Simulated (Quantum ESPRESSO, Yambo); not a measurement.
# SnS2 (2H monolayer): G0W0 with Yambo, start to end, part 2 of 3

How does a plane-wave GW calculation on SnS2 (2H monolayer) run from the first input to the gap?

Quantum ESPRESSO 7.5 and Yambo 5.3.0; PBE and many-body steps on it, plane waves. Known limits of the many-body steps: not at the basis limit.

So far. Step 2 (Ground state): The gap is indirect, with the least direct gap 0.32 eV higher. Step 3 (Bands along the symmetry lines): The gap is 0.743 eV, as in the run before at this level.

## 4. Empty states on the mesh, 9×9×1 mesh, 144 bands

Level of this step: DFT, PBE with spin-orbit coupling, plane waves, norm-conserving pseudopotentials (Quantum ESPRESSO).

The sums over transitions need many empty states on a uniform mesh; this step solves for them.

pw.in reads:

```
&control
  calculation = 'nscf'
  prefix = 'x'
  outdir = 'o'
  pseudo_dir = 'pseudo'
/
&system
  ibrav = 0
  nat = 3
  ntyp = 2
  ecutwfc = 84.0
  nbnd = 144
  force_symmorphic = .true.
  noncolin = .true.
  lspinorb = .true.
/
&electrons
  conv_thr = 1e-9
  electron_maxstep = 80
  diago_full_acc = .true.
  diago_thr_init = 5e-6
/
ATOMIC_SPECIES
  Sn 118.71 Sn.upf
  S 32.06 S.upf
CELL_PARAMETERS angstrom
  3.6174317291 -0.0000000003 0.0000000000
  -1.8087158643 3.1327877740 0.0000000000
  0.0000000000 0.0000000000 15.0000000000
ATOMIC_POSITIONS crystal
  Sn 0.3333333333 0.6666666667 0.5000000000
  S 0.6666666667 0.3333333333 0.6078441703
  S 0.6666666667 0.3333333333 0.3921558297
K_POINTS automatic
  9 9 1 0 0 0
```

Run with:

```sh
OMP_NUM_THREADS=1 mpirun -n 4 pw.x -nk 4 -in pw.in > pw.out
```

Output:

```text
[banner, memory and clock lines left out]
Program PWSCF v.7.5 starts

     Atomic positions and unit cell read from directory:
     o/x.save/

     Message from routine setup:
     using ibrav=0 with symmetry is DISCOURAGED, use correct ibrav instead

     G-vector sticks info

     bravais-lattice index     =            0
     lattice parameter (alat)  =       6.8360  a.u.
     unit-cell volume          =    1147.1473 (a.u.)^3
     number of atoms/cell      =            3
     number of atomic types    =            2
     number of electrons       =        34.00
     number of Kohn-Sham states=          144
     kinetic-energy cutoff     =      84.0000  Ry
     charge density cutoff     =     336.0000  Ry
     Exchange-correlation= PBE
                           (   1   4   3   4   0   0   0)
     Non magnetic calculation with spin-orbit

     celldm(1)=   6.835955  celldm(2)=   0.000000  celldm(3)=   0.000000
     celldm(4)=   0.000000  celldm(5)=   0.000000  celldm(6)=   0.000000

     crystal axes: (cart. coord. in units of alat)
               a(1) = (   1.000000  -0.000000   0.000000 )
               a(2) = (  -0.500000   0.866025   0.000000 )
               a(3) = (   0.000000   0.000000   4.146588 )

     reciprocal axes: (cart. coord. in units 2 pi/alat)
               b(1) = (  1.000000  0.577350 -0.000000 )
               b(2) = (  0.000000  1.154701 -0.000000 )
               b(3) = ( -0.000000 -0.000000  0.241162 )
     Pseudo is Norm-conserving + core correction, Zval = 22.0
     Generated using ONCVPSP code by D. R. Hamann
     Using radial grid of 1668 points, 10 beta functions with:
     Pseudo is Norm-conserving + core correction, Zval =  6.0
     Generated using ONCVPSP code by D. R. Hamann
     Using radial grid of 1146 points, 10 beta functions with:
     Sn               22.00   118.71000     Sn( 1.00)
     S                 6.00    32.06000     S ( 1.00)

     12 Sym. Ops. (no inversion) found

   Cartesian axes

     site n.     atom                  positions (alat units)
         1        Sn     tau(   1) = (  -0.0000000   0.5773503   2.0732941  )
         2        S      tau(   2) = (   0.5000000   0.2886751   2.5204795  )
         3        S      tau(   3) = (   0.5000000   0.2886751   1.6261088  )

     number of k points=    12
                       cart. coord. in units 2pi/alat
        k(    1) = (   0.0000000   0.0000000   0.0000000), wk =   0.0123457
        k(    2) = (   0.0000000   0.1283001   0.0000000), wk =   0.0740741
        k(    3) = (   0.0000000   0.2566001   0.0000000), wk =   0.0740741
[...]
k(   11) = (   0.2222222   0.5132002   0.0000000), wk =   0.1481481
        k(   12) = (   0.3333333   0.5773503   0.0000000), wk =   0.0246914

     Dense  grid:   119265 G-vectors     FFT dimensions: (  40,  40, 180)

     The potential is recalculated from file :
     o/x.save/charge-density

     Starting wfcs are   42 randomized atomic wfcs +  102 random wfcs

     Band Structure Calculation

     End of band structure calculation

          k = 0.0000 0.0000 0.0000 ( 14867 PWs)   bands (ev):

  -130.0619-130.0619 -91.1120 -91.1120 -83.5682 -83.5682 -83.5232 -83.5232
   -22.7520 -22.7520 -22.6766 -22.6766 -21.7382 -21.7382 -21.6504 -21.6504
   -21.6445 -21.6445 -14.4198 -14.4198 -12.8246 -12.8246  -6.6246  -6.6246
    -2.1743  -2.1743  -1.5475  -1.5475  -1.4523  -1.4523  -0.7710  -0.7710
[...]
[... 6 further rows ...]
[...]
k = 0.0000 0.1283 0.0000 ( 14857 PWs)   bands (ev):

  -130.0619-130.0619 -91.1120 -91.1120 -83.5682 -83.5682 -83.5232 -83.5232
[...]
[... 6 further rows ...]
[...]
k = 0.0000 0.2566 0.0000 ( 14899 PWs)   bands (ev):

  -130.0619-130.0619 -91.1120 -91.1120 -83.5684 -83.5684 -83.5233 -83.5233
[...]
[... 6 further rows ...]
    24.4535  24.4535  24.7534  24.7534  24.9157  24.9157  25.1194  25.1194
    25.6945  25.6945  26.0425  26.0425  26.1100  26.1100  26.5056  26.5056

          k = 0.0000 0.3849 0.0000 ( 14905 PWs)   bands (ev):

     [... further k-points ...]

     highest occupied, lowest unoccupied level (ev):    -0.7010    0.1127

     XML data file, pseudopotentials, collected wavefunctions
```

Elapsed: 2.7 min, on 4 MPI ranks of Arm Neoverse V2, shared host; peak memory 1.8 GiB; 11 min of CPU time.

Numbers from this step:

- gap: 0.8136 eV
- k of the valence top: 0, 0, 0
- k of the conduction bottom: 0, 0.4444, 0
- least direct gap: 1.067 eV
- k points computed: 12
- lowest point of the top converged band, above the valence top: 26.41 eV

On this mesh the gap is 0.814 eV. The earlier step found 0.743 eV, so this mesh misses an edge.

## 5. Conversion and set-up

This step: Yambo 5.3.0; conversion and set-up on PBE with spin-orbit coupling, plane waves, norm-conserving pseudopotentials.

The states are converted to the many-body program's format and the q mesh is built.

Run with:

```sh
(cd o/x.save; p2y > p2y.log; mv SAVE ../..); yambo > setup.log
```

Output:

```text
 Yambo, version 5.3.0

 [02] CORE Variables Setup
 =========================

  [02.01] Unit cells
  ==================

  Cell kind             :  HCP
  Atoms in the cell     :  Sn  S
  number of Sn atoms    :  1
  number of S  atoms    :  2

  List of atomic masses
  Mass of Sn    :  118.7100
  Mass of S     :  32.06000

  List of atomic coordinates    : [cc]
  Sn1       : -0.26843E-10   3.9467       14.173      order 1
  S1       :   3.41798   1.97337  17.22989  order 2
  S2       :   3.41798   1.97337  11.11601  order 3

  Alat factors          :   6.83596   5.92011  28.34589 [a.u.]
  Direct lattice volume :   1147.15    [a.u.]
  Direct lattice vectors:  A[ 1 ]  A[ 2 ]  A[ 3 ]
   A[ 1 ]:   1.0000     -0.95761E-10   0.0000      [iru]
    6.8360     -0.56692E-09   0.0000      [cc]
   A[ 2 ]: -0.500000  1.000000  0.000000  [iru]
  -3.417978  5.920111  0.000000  [cc]
   A[ 3 ]:  0.000000  0.000000  1.000000  [iru]
    0.00000   0.00000  28.34589  [cc]

  Recip. lattice volume :  0.216232 [a.u.]
  Recip. lattice vectors:  B[ 1 ]  B[ 2 ]  B[ 3 ]
   B[ 1 ]:  1.000000  0.500000  0.000000  [iku]
   0.919138  0.530664 -0.000000  [cc]
   B[ 2 ]:  0.95761E-10   1.0000       0.0000      [iku]
   0.88018E-10   1.0613      -0.0000      [cc]
   B[ 3 ]:  0.000000  0.000000  1.000000  [iku]
  -0.000000 -0.000000  0.221661  [cc]

  [02.02] Symmetries
  ==================

  Inversion symmetry    : yes
  Spatial inversion     : no
  Inversion index       :  13
  K-space Time-reversal : yes
  Magnetic symmetries   : no
  Time-reversal derived K-space symmetries:  13  24
  Group table correct   : yes
  Symmetries units      :  [cc]

   [S  1]:   1.0000      0.21482E-26   0.0000     -0.92826E-16   1.0000       0.0000       0.0000       0.0000       1.0000
   [S  2]:  -1.0000      0.16586E-09   0.0000      0.15960E-09   1.0000       0.0000       0.0000       0.0000      -1.0000
   [S  3]: -0.500000  0.866025  0.000000 -0.866025 -0.500000  0.000000  0.000000  0.000000  1.000000
[...]
[S  9]: -0.500000 -0.866025  0.000000  0.866025 -0.500000  0.000000  0.000000  0.000000 -1.000000
   [S 10]: -0.500000  0.866025  0.000000 -0.866025 -0.500000  0.000000  0.000000  0.000000 -1.000000
     [... 12 further rows ...]
   [S*23]: -0.500000 -0.866025 -0.000000 -0.866025  0.500000 -0.000000 -0.000000 -0.000000 -1.000000
   [S*24]: -0.500000  0.866025 -0.000000  0.866025  0.500000 -0.000000 -0.000000 -0.000000 -1.000000

  [02.03] Reciprocal space
  ========================

  nG shells         :   5428
  nG charge         :  119265
  nG WFs            :  17929
  nC WFs            :  14964
  G-vecs. in first 80 shells:  [ Number ]
     1    3    5    7    9   15   27   29   41
    53   55   67   79   81   93   95  101  113
   125  137  149  151  163  175  181  193  205
[...]
787   811   823   835   847   849   873   885
  ...
[...]
WF components:  14857
  K [ 3]         [rlu]: -0.12389E-26  0.22222       0.0000
         WF components:  14899
[...]
K [ 8]         [rlu]:  0.111111  0.333333  0.000000
[...]
K [ 9]         [rlu]:  0.111111  0.444444  0.000000
[...]
K [10]         [rlu]:  0.222222  0.222222  0.000000
[...]
K [11]         [rlu]:  0.222222  0.333333  0.000000
         WF components:  14928
  K [12]         [rlu]:  0.333333  0.333333  0.000000
         WF components:  14964

  [02.05] Energies & Occupations
  ==============================

  [X] === General ===
  [X] Electronic Temperature                        :  0.000000  0.000000 [eV K]
  [X] Bosonic    Temperature                        :  0.000000  0.000000 [eV K]
  [X] Finite Temperature mode                       : no
  [X] El. density                                   :  0.20001E+24 [cm-3]
  [X] Fermi Level                                   : -0.700983 [eV]

  [X] === Gaps and Widths ===
  [X] Conduction Band Min                           :  0.813634 [eV]
  [X] Valence Band Max                              :  0.000000 [eV]
  [X] Filled Bands                                  :   34
  [X] Empty Bands                                   :   35  144
  [X] Direct Gap                                    :  1.067186 [eV]
  [X] Direct Gap localized at k                     :  1
  [X] Indirect Gap                                  :  0.813634 [eV]
  [X] Indirect Gap between kpts                     :   1   5
  [X] Last valence band width                       :  0.599021 [eV]
  [X] 1st conduction band width                     :  1.210011 [eV]

  E @ K [ 1]:  [eV]
  -129.3609 -129.3609  -90.4110  -90.4110  -82.8672  -82.8672  -82.8222  -82.8222
[...]
occ @ K [ 1]
[...]
E @ K [ 2]:  [eV]
[...]
occ @ K [ 2]
[...]
E @ K [ 3]:  [eV]
[...]
occ @ K [ 3]
[...]
E @ K [ 8]:  [eV]
[...]
occ @ K [ 8]
[...]
E @ K [ 9]:  [eV]
[...]
occ @ K [ 9]
[...]
E @ K [10]:  [eV]
[...]
occ @ K [10]
[...]
E @ K [11]:  [eV]
[...]
occ @ K [11]
[...]
E @ K [12]:  [eV]
[...]
occ @ K [12]
[...]
0.000000  0.000000  0.000000  0.000000  0.000000  0.000000  0.000000  0.000000
   0.000000  0.000000  0.000000  0.000000  0.000000  0.000000  0.000000  0.000000

 [03] Transferred momenta grid and indexing
 ==========================================

 IBZ Q-points                                      :  12
 BZ  Q-points                                      :   81

 K/Q-points units:
 rlu = crystal or reduced units; cc = cartesian coordinates; iku = interal k-units

 Q [ 1]         [rlu]:  0.000000  0.000000  0.000000
 Q [ 2]         [rlu]: -0.11910E-16  0.11111       0.0000
 Q [ 3]         [rlu]: -0.23819E-16  0.22222       0.0000
[...]
Q [ 8]         [rlu]:  0.111111  0.333333  0.000000
 Q [ 9]         [rlu]:  0.111111  0.444444  0.000000
 Q [10]         [rlu]:  0.222222  0.222222  0.000000
 Q [11]         [rlu]:  0.222222  0.333333  0.000000
 Q [12]         [rlu]:  0.333333  0.333333  0.000000

  [03.01] X indexes
  =================

   [03.01.01] Sigma indexes
   ========================

 [06] Game Over & Game summary
```

(Continued in part 3 of 3.)

[Paths, hosts, dates, memory and timing lines, banners, echoed tables and standing remarks are left out of the program output.]

[Logs are printed without paths, hosts, clocks, repeated set-up lines and the standing remarks that a program may print on its own settings, such as how far it seeks lower states.]

[Runs of the session that timed out or met a known fault of the program may be left out.]

[Hosts, paths, dates, database ids (printed as entryN), source tags and the programs' standing remarks are cut or masked in the printed files.]
